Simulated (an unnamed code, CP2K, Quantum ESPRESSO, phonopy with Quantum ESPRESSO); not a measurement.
# Sr3Al (Fm-3m): frozen phonons in the unit cell

Wanted: relaxed cell and Γ modes of Sr3Al (Fm-3m), from more than one program.

Main program and level: unnamed code; DFT LDA, scalar-relativistic, plane waves, PAW (first level).

The structure was built from a prototype and need not be the compound's stable phase.

**1. The starting structure**

Symmetry: Fm-3m, No. 225, cubic system. The conventional cell has a = 8.866 Å, b = 8.866 Å, c = 8.866 Å, α = 90.00°, β = 90.00°, γ = 90.00°. Nearest to Al lie 8 Sr at 3.84 Å. Nearest to Sr lie 8 Sr at 3.84 Å. Nearest to Sr lie 4 Al at 3.84 Å and 4 Sr at 3.84 Å. Farther neighbours are not listed.

Coordinates:

```cif
data_structure
_symmetry_space_group_name_H-M 'Fm-3m'
_symmetry_Int_Tables_number 225
_cell_length_a 8.8662
_cell_length_b 8.8662
_cell_length_c 8.8662
_cell_angle_alpha 90.000
_cell_angle_beta 90.000
_cell_angle_gamma 90.000
_cell_volume 696.96
loop_
_atom_site_label
_atom_site_type_symbol
_atom_site_symmetry_multiplicity
_atom_site_Wyckoff_symbol
_atom_site_fract_x
_atom_site_fract_y
_atom_site_fract_z
_atom_site_occupancy
Al1 Al 4 a 0.00000 0.00000 0.00000 1
Sr1 Sr 4 b 0.00000 0.50000 0.00000 1
Sr2 Sr 8 c 0.75000 0.25000 0.75000 1
```

**2. A first look**

A cheap run with smearing and empty bands tells whether the crystal has a gap, which sets the smearing width and the k meshes later on.

The input, input.yaml:

```yaml
crystal:
  lattice:
    - [-4.43308395, 0.0, 4.43308395]
    - [0.0, 4.43308395, 4.43308395]
    - [-4.43308395, 4.43308395, 0.0]
  atoms:
    - { symbol: Al, position: [0.0, 0.0, 0.0] }
    - { symbol: Sr, position: [0.5, 0.5, 0.5] }
    - { symbol: Sr, position: [0.75, 0.75, 0.75] }
    - { symbol: Sr, position: [0.25, 0.25, 0.25] }
kpoints:
  mp_grid: { grid: [4, 4, 4] }
hamiltonian:
  xc: lda
scf:
  occupations: { method: gaussian, width: 0.1 }
output:
  forces: true
  stress: true
  eigenvalues: true
```

Run with:

```console
dft run input.yaml --threads 2 --pin off --max-ram 5120MiB --backend cpu --events-out ev --progress --plain --runs-dir out
```

Numbers of over 12 decimals in the logs are rounded to 6 here.

Output:

```text
Engine: dft, aarch64-unknown-linux-gnu
Pseudopotentials: kind: paw
Pseudopotential: Al, paw, valence charge 3, recommended cutoff 420 eV (normal), Al.paw
Pseudopotential: Sr, paw, valence charge 10, recommended cutoff 420 eV (normal), Sr.paw
Functional definition: SPW92
  exchange = slater_x
  correlation = pw_c
Crystal: 4 atoms, lattice volume = 174.240 Å³
Basis set: ecut = 420 eV, 3479 PW (Γ)
Bands: 21, of which v1, the nominal top of the filled ones, is band 17 counted from 1 (16 counted from 0)
Symmetry: 48 space group operations
Space group: Fm-3m (ITA 225), of the structure as read, at distance tolerance 5.6e-5 Å
k-points: 8 of 64
Non-local potential: Al, projectors of the file, l = 0: 2, l = 1: 2, l = 2: 1
Non-local potential: Sr, projectors of the file, l = 0: 3, l = 1: 2, l = 2: 2
PAW form: soft (Blöchl's): semilocal exchange-correlation on the pseudo side does not see the compensation charge
[...]
E_smearing   = -0.006278  (= −TS)
  E_closure    = 0.000000  (closes the sum)
  Σ components = -10845.312959   (vs F -10845.312959, Δ=0.00e0)
--- Forces (eV/Å), atoms counted from 1 ---
  atom   1  Al     0.00000000     0.00000000    -0.00000000
  atom   2  Sr     0.00000000     0.00000000    -0.00000000
  atom   3  Sr     0.00000000     0.00000000    -0.00000000
  atom   4  Sr    -0.00000000     0.00000000     0.00000000
  max |Σ_I F_I| component: 1.39e-17 eV/Å
--- Stress (GPa, compression-positive) ---
       -3.176928       0.000000       0.000000
        0.000000      -3.176928       0.000000
        0.000000       0.000000      -3.176928
  P = ⅓ Tr σ = -3.1769 GPa (-31.769 kbar)
--- Band table (eV; the first three rows and the last of 8) ---
  k-point 0: bands = [... 13 lower, 4.7461, 4.7854, 4.7854, 4.7854, 5.3236, 5.3236, 6.1657, 6.1657]
  k-point 1: bands = [... 13 lower, 3.4189, 4.6770, 4.6770, 5.5518, 5.7250, 5.7250, 6.1863, 6.1863]
  k-point 2: bands = [... 13 lower, 2.7056, 4.6378, 4.6378, 5.5799, 5.7793, 6.1294, 6.1294, 6.2540]
  k-point 7: bands = [... 13 lower, 3.5669, 3.5669, 3.8802, 5.2300, 6.0231, 6.0231, 6.6352, 6.6519]
[key lines of the parts left out:]
SCF converged after 6 iterations
Free energy (F): -10845.312959 eV
Fermi energy:    5.080115 eV
```

Elapsed: 0.85 s, on 2 threads of Arm Neoverse V2, shared host; peak memory 0.34 GiB; 1.5 s of CPU time.

Worked out from the results:

| Quantity | Value |
| --- | --- |
| pressure | -3.177 GPa |
| volume per atom | 43.56 Å³ |
| gap on the k-mesh | 0 eV |

No gap opens on this mesh, so smearing is kept; the start stands at -3.2 GPa.

**3. Relaxing the cell and atoms**

Harmonic phonons need atoms free of forces, and the cell at zero pressure is wanted, so the reference level first brings cell and atoms to rest.

input.yaml: that of step 2 with these lines changed.

```diff
@@ -11,3 +11,3 @@
 kpoints:
-  mp_grid: { grid: [4, 4, 4] }
+  mp_grid: { grid: [8, 8, 8] }
 hamiltonian:
@@ -20 +20,10 @@
   eigenvalues: true
+  write_density: true
+  write_potential: true
+  elf: true
+  volumetric_format: npy
+relax:
+  adjacent_minimum: "off"
+  f_tol: 0.005
+  max_steps: 80
+  cell: { stress_tol: 0.05 }
```

Output:

```text
[...]
Crystal: 4 atoms, lattice volume = 174.240 Å³
Basis set: ecut = 420 eV, 3479 PW (Γ)
Bands: 21, of which v1, the nominal top of the filled ones, is band 17 counted from 1 (16 counted from 0)
Symmetry: 48 space group operations
[...]
k-points: 29 of 512
[...]
SCF iter   1: F=—  HF=-10845.331863 eV  |F-HF|=—  |Δ(HF+E_count)|=         —  Δρ=3.43e-3  dr2=1.17e-2  ethr=1.77e-3  ⟨swp⟩=9.8  Hψ=3742  notcnv=0
[...]
SCF iter   6: F=-10845.330036 eV  HF=-10845.330036 eV  |F-HF|=2.93e-8  |Δ(HF+E_count)|=   1.97e-7  Δρ=4.17e-6  dr2=5.77e-8  ethr=3.03e-10  ⟨swp⟩=11.5  Hψ=5547  notcnv=0
SCF 1 converged in 6 iterations: F = -10845.330036 eV  dr2 = 5.77e-8
[...]
relax step   1: F+E_penalty+E_count = -10845.33003589 eV  Δ(F+E_penalty+E_count) = +0.000e0 eV  max|allowed force component| = 2.139e-17 eV/Å  Δτ_max = 0.0000 Å  P = -3.231 GPa  Ω = 174.240 Å³  (6 SCF iters, dr2 threshold 1.00e-7 eV, accepted)
[...]
relax step   2: F+E_penalty+E_count = -10845.60823882 eV  Δ(F+E_penalty+E_count) = -2.782e-1 eV  max|allowed force component| = 6.765e-17 eV/Å  Δτ_max = 0.0000 Å  P = -2.216 GPa  Ω = 158.193 Å³  energy of the carried Pulay correction = +6.388e-4 eV  (5 SCF iters, dr2 threshold 4.00e-7 eV, accepted)
[...]
relax step   4: F+E_penalty+E_count = -10845.75678166 eV  Δ(F+E_penalty+E_count) = -5.371e-3 eV  max|allowed force component| = 6.129e-17 eV/Å  Δτ_max = 0.0000 Å  P = -0.091 GPa  Ω = 139.471 Å³  energy of the carried Pulay correction = +1.467e-3 eV  (4 SCF iters, dr2 threshold 4.00e-7 eV, accepted)
[...]
relax step   6: F+E_penalty+E_count = -10845.75632758 eV  Δ(F+E_penalty+E_count) = +6.539e-4 eV  max|allowed force component| = 9.252e-17 eV/Å  Δτ_max = 0.0000 Å  P = -0.001 GPa  Ω = 138.845 Å³  stress off target by 9.31e-4 GPa  SCF on the basis re-selected at this cell (its energy is not comparable with the rows above)  (5 SCF iters)
basis re-selected at this cell: Δ(F+E_penalty+E_count) = +6.539e-4 eV, ΔP = -0.005 GPa vs the last step (what re-selecting the basis moved, of the pressure what is left beyond the Pulay correction that the steps carried, after the strain that the cell walked since its last selection, with what the two solves' SCF thresholds leave and, on support functions, any second-order correction that the steps lacked; it is no measure of the basis error at this ecutwfc). The dense FFT grid was sized anew with the basis: this SCF ran on 40×40×40 points, the steps before it on 45×45×45, so part of this shift can come from that change (see relax.cell in the input reference). [rest of the remark cut]
SCF converged after 5 iterations
Free energy (F): -10845.756328 eV
[...]
Internal energy: -10845.741006 eV  (E = F + TS)
E sigma→0 (E₀):  -10845.748667 eV
Entropy (-TS):   -0.015322 eV (-3.830 meV/atom)
Fermi energy:    6.986502 eV
[...]
--- Stress (GPa, compression-positive) ---
       -0.000931      -0.000000       0.000000
       -0.000000      -0.000931      -0.000000
        0.000000      -0.000000      -0.000931
  P = ⅓ Tr σ = -0.0009 GPa (-0.009 kbar)
--- Band table (eV; the first three rows and the last of 29) ---
  k-point 0: bands = [... 13 lower, 6.4262, 6.4262, 6.4262, 6.8261, 6.8261, 7.4852, 8.2666, 8.2666]
  k-point 1: bands = [... 13 lower, 5.9342, 6.3269, 6.3269, 7.0602, 7.0602, 8.0438, 8.1349, 8.2451]
  k-point 2: bands = [... 13 lower, 5.2769, 6.2428, 6.2428, 7.4988, 7.4988, 7.6550, 8.2105, 8.2105]
  k-point 28: bands = [... 13 lower, 5.3250, 5.3250, 5.9203, 6.9087, 7.9267, 7.9267, 8.5793, 8.8411]
--- Relaxed structure (5 steps of the walk, 5 accepted, 1 SCFs on fresh bases) ---
  F+E_penalty+E_count = -10845.75632758 eV   max|allowed force component| = 9.252e-17 eV/Å   (the final SCF, on the basis selected at the relaxed cell)
  cell:  # Å, volume = 138.8450 Å³
    - [-4.109920, 0, 4.109920]
    - [0, 4.109920, 4.109920]
    - [-4.109920, 4.109920, 0]
  atoms:
    - { symbol: Al, position: [0, 0, 0] }
    - { symbol: Sr, position: [0.5, 0.5, 0.5] }
    - { symbol: Sr, position: [0.75, 0.75, 0.75] }
    - { symbol: Sr, position: [0.25, 0.25, 0.25] }
```

The job ended after 15 s (2 threads; peak memory 0.43 GiB; 29 s of CPU time).

Step by step:

```
step  energy less that of the first step (eV)  largest force component (eV/Å)  pressure (GPa)  volume (Å³)
   1                                   0.0000                          0.0000           -3.23       174.24
   2                                  -0.2782                          0.0000           -2.22       158.19
   3                                  -0.4214                          0.0000            0.55       135.48
   4                                  -0.4267                          0.0000           -0.09       139.47
   5                                  -0.4269                          0.0000            0.00       138.84
  6*                                  -0.4263                          0.0000            0.00       138.84
```

Relaxation steps marked * repeat the geometry before them on a plane-wave basis chosen anew for their cell, so energy and pressure can jump there.

Forces are held to the 48 operations that the run works with; a distortion that breaks them can't arise in this run.

```
conventional cell, symmetrised  before  after   change
                         a (Å)   8.866  8.220   -7.3 %
                         b (Å)   8.866  8.220   -7.3 %
                         c (Å)   8.866  8.220   -7.3 %
              volume (Å³/atom)   43.56  34.71  -20.3 %
```

The relaxed structure:

```
Al Sr
1.0
    -4.10992    0.00000    4.10992
     0.00000    4.10992    4.10992
    -4.10992    4.10992    0.00000
Al Sr
1 3
Direct
  0.00000 0.00000 0.00000
  0.50000 0.50000 0.50000
  0.75000 0.75000 0.75000
  0.25000 0.25000 0.25000
```

Worked out from the results:

* pressure: -9.31e-4 GPa
* volume per atom: 34.71 Å³

**4. Relaxing the cell and atoms**

The search is taken up again from its last cell.

input.yaml: that of step 3 with these lines changed.

```diff
@@ -2,5 +2,5 @@
   lattice:
-    - [-4.43308395, 0.0, 4.43308395]
-    - [0.0, 4.43308395, 4.43308395]
-    - [-4.43308395, 4.43308395, 0.0]
+    - [-4.1099200737, 0.0, 4.1099200737]
+    - [0.0, 4.1099200737, 4.1099200737]
+    - [-4.1099200737, 4.1099200737, 0.0]
   atoms:
```

Output:

```text
[...]
Crystal: 4 atoms, lattice volume = 138.845 Å³
Basis set: ecut = 420 eV, 2733 PW (Γ)
Bands: 21, of which v1, the nominal top of the filled ones, is band 17 counted from 1 (16 counted from 0)
Symmetry: 48 space group operations
[...]
k-points: 29 of 512
[...]
SCF iter   1: F=—  HF=-10845.760034 eV  |F-HF|=—  |Δ(HF+E_count)|=         —  Δρ=4.30e-3  dr2=2.02e-2  ethr=1.77e-3  ⟨swp⟩=9.3  Hψ=3664  notcnv=0
[...]
SCF iter   6: F=-10845.756328 eV  HF=-10845.756328 eV  |F-HF|=1.39e-8  |Δ(HF+E_count)|=   3.26e-7  Δρ=5.73e-6  dr2=4.37e-8  ethr=3.03e-10  ⟨swp⟩=12.3  Hψ=5869  notcnv=0
SCF 1 converged in 6 iterations: F = -10845.756328 eV  dr2 = 4.37e-8
[...]
relax step   1: F+E_penalty+E_count = -10845.75632757 eV  Δ(F+E_penalty+E_count) = +0.000e0 eV  max|allowed force component| = 7.517e-17 eV/Å  Δτ_max = 0.0000 Å  P = -0.001 GPa  Ω = 138.845 Å³  (6 SCF iters, dr2 threshold 1.00e-7 eV, accepted)
[...]
eigensolver tolerance schedule: the retry pair's looser diagonalisation over-reported the residual by 1483.46 of it (diagonalisation noise at 0.11 of the residual, at the tolerance the schedule requests for it); recorded, not acted on — ethr = c·dr2/N_el stays at c = 1.0e-1
[...]
SCF 2 converged in 5 iterations: F = -10845.756328 eV  dr2 = 2.95e-12
relax step   2: F+E_penalty+E_count = -10845.75632758 eV  Δ(F+E_penalty+E_count) = -8.578e-9 eV  max|allowed force component| = 4.626e-17 eV/Å  Δτ_max = 0.0000 Å  P = -0.001 GPa  Ω = 138.845 Å³  stress off target by 9.30e-4 GPa  SCF on the basis re-selected at this cell (its energy is not comparable with the rows above)  (5 SCF iters)
basis re-selected at this cell: Δ(F+E_penalty+E_count) = -8.578e-9 eV, ΔP = -0.000 GPa vs the last step (what re-selecting the basis moved, of the pressure what is left beyond the Pulay correction that the steps carried, after the strain that the cell walked since its last selection, with what the two solves' SCF thresholds leave and, on support functions, any second-order correction that the steps lacked; it is no m [...]
SCF converged after 5 iterations
Free energy (F): -10845.756328 eV
[...]
Internal energy: -10845.741006 eV  (E = F + TS)
E sigma→0 (E₀):  -10845.748667 eV
Entropy (-TS):   -0.015322 eV (-3.830 meV/atom)
Fermi energy:    6.986502 eV
[...]
--- Stress (GPa, compression-positive) ---
       -0.000930       0.000000       0.000000
        0.000000      -0.000930       0.000000
        0.000000      -0.000000      -0.000930
  P = ⅓ Tr σ = -0.0009 GPa (-0.009 kbar)
--- Band table (eV; the first three rows and the last of 29) ---
  k-point 0: bands = [... 13 lower, 6.4262, 6.4262, 6.4262, 6.8261, 6.8261, 7.4852, 8.2666, 8.2666]
  k-point 1: bands = [... 13 lower, 5.9342, 6.3269, 6.3269, 7.0602, 7.0602, 8.0438, 8.1349, 8.2451]
  k-point 2: bands = [... 13 lower, 5.2769, 6.2428, 6.2428, 7.4988, 7.4988, 7.6550, 8.2105, 8.2105]
  k-point 28: bands = [... 13 lower, 5.3250, 5.3250, 5.9203, 6.9087, 7.9267, 7.9267, 8.5793, 8.8411]
--- Relaxed structure (1 steps of the walk, 1 accepted, 1 SCFs on fresh bases) ---
[...]
cell:  # Å, volume = 138.8450 Å³
    - [-4.1099200737, 0.0, 4.1099200737]
    - [0.0, 4.1099200737, 4.1099200737]
    - [-4.1099200737, 4.1099200737, 0.0]
  atoms:
    - { symbol: Al, position: [0.0, 0.0, 0.0] }
    - { symbol: Sr, position: [0.5, 0.5, 0.5] }
    - { symbol: Sr, position: [0.75, 0.75, 0.75] }
    - { symbol: Sr, position: [0.25, 0.25, 0.25] }
```

Wall time 4.9 s (2 threads); peak memory 0.38 GiB.

Little changed from the start: no atom moved by 0.005 Å and no cell edge by 0.1 %.

Worked out from the results:

| Item | Value |
| --- | --- |
| pressure | -9.30e-4 GPa |

**5. Tight relaxation**

Linear response wants forces and stress near zero, so the relaxation is tightened. Mesh or smearing change with it, which can move the cell a little.

input.yaml, the sections that differ from step 4:

```yaml
scf:
  occupations: { method: methfessel_paxton, width: 0.15 }
output:
  forces: true
  stress: true
  eigenvalues: true
relax:
  adjacent_minimum: "off"
  f_tol: 0.001
  max_steps: 60
  cell: { stress_tol: 0.01 }
# crystal, kpoints, hamiltonian: as in step 4
```

Output:

```text
[...]
Crystal: 4 atoms, lattice volume = 138.845 Å³
Basis set: ecut = 420 eV, 2733 PW (Γ)
Bands: 21, of which v1, the nominal top of the filled ones, is band 17 counted from 1 (16 counted from 0)
Symmetry: 48 space group operations
[...]
k-points: 29 of 512
[...]
SCF iter   1: F=—  HF=-10845.751504 eV  |F-HF|=—  |Δ(HF+E_count)|=         —  Δρ=4.30e-3  dr2=1.96e-2  ethr=1.77e-3  ⟨swp⟩=9.1  Hψ=3613  notcnv=0
[...]
SCF iter   6: F=-10845.747950 eV  HF=-10845.747950 eV  |F-HF|=1.35e-8  |Δ(HF+E_count)|=   3.32e-7  S|Δr|=    0.00e0  Δρ=5.76e-6  dr2=4.38e-8  ethr=3.03e-10  ⟨swp⟩=6.3  Hψ=3852  notcnv=0
SCF 1 converged in 6 iterations: F = -10845.747950 eV  dr2 = 4.38e-8
[...]
relax step   1: F+E_penalty+E_count = -10845.74795014 eV  Δ(F+E_penalty+E_count) = +0.000e0 eV  max|allowed force component| = 5.146e-17 eV/Å  Δτ_max = 0.0000 Å  P = +0.002 GPa  Ω = 138.845 Å³  (6 SCF iters, dr2 threshold 1.00e-7 eV, accepted)
[...]
SCF 2 converged in 6 iterations: F = -10845.747950 eV  dr2 = 1.21e-13
relax step   2: F+E_penalty+E_count = -10845.74795015 eV  Δ(F+E_penalty+E_count) = -8.629e-9 eV  max|allowed force component| = 5.320e-17 eV/Å  Δτ_max = 0.0000 Å  P = +0.002 GPa  Ω = 138.845 Å³  stress off target by 2.26e-3 GPa  SCF on the basis re-selected at this cell (its energy is not comparable with the rows above)  (6 SCF iters)
[...]
SCF converged after 6 iterations
Stability not checked: this state was not tested for a lower state beside it, because cold or Methfessel-Paxton smearing, or corrected tetrahedra, fill the levels in a way that the test cannot read (fill_not_monotonic; see scf.lower_state_search)
Free energy (F): -10845.747950 eV
[...]
Internal energy: -10845.748616 eV  (E = F + TS)
E sigma→0 (E₀):  -10845.748117 eV
Entropy (-TS):   0.000666 eV (0.167 meV/atom)
Fermi energy:    6.982779 eV
[...]
--- Stress (GPa, compression-positive) ---
        0.002264       0.000000      -0.000000
       -0.000000       0.002264      -0.000000
       -0.000000      -0.000000       0.002264
  P = ⅓ Tr σ = 0.0023 GPa (0.023 kbar)
--- Band table (eV; the first three rows and the last of 29) ---
  k-point 0: bands = [... 13 lower, 6.4271, 6.4271, 6.4271, 6.8256, 6.8256, 7.4865, 8.2658, 8.2658]
  k-point 1: bands = [... 13 lower, 5.9351, 6.3275, 6.3275, 7.0599, 7.0599, 8.0433, 8.1357, 8.2443]
  k-point 2: bands = [... 13 lower, 5.2776, 6.2435, 6.2435, 7.4985, 7.4985, 7.6544, 8.2096, 8.2096]
  k-point 28: bands = [... 13 lower, 5.3254, 5.3254, 5.9202, 6.9091, 7.9262, 7.9262, 8.5781, 8.8406]
--- Relaxed structure (1 steps of the walk, 1 accepted, 1 SCFs on fresh bases) ---
[...]
cell:  # Å, volume = 138.8450 Å³
    - [-4.1099200737, 0.0, 4.1099200737]
    - [0.0, 4.1099200737, 4.1099200737]
    - [-4.1099200737, 4.1099200737, 0.0]
  atoms:
    - { symbol: Al, position: [0.0, 0.0, 0.0] }
    - { symbol: Sr, position: [0.5, 0.5, 0.5] }
    - { symbol: Sr, position: [0.75, 0.75, 0.75] }
    - { symbol: Sr, position: [0.25, 0.25, 0.25] }
```

Elapsed: 4.6 s, on 2 threads; peak memory 0.38 GiB.

Little changed from the start: no atom moved by 0.005 Å and no cell edge by 0.1 %.

Numbers from this step:

```
pressure : 0.002264 GPa
```

The pressure is down to 0.002 GPa, small enough for phonons.

(Continued in part 2 of 2.)

[Host names and launcher messages were left out of these logs when they were recorded.]

[Logs are printed without paths, hosts, clocks, repeated set-up lines and the standing remarks that a program may print on its own settings, such as how far it seeks lower states.]

[Hosts, paths, dates, database ids (printed as entryN), source tags and the programs' standing remarks are cut or masked in the printed files.]

[This study's Quantum ESPRESSO runs used version 7.5.]
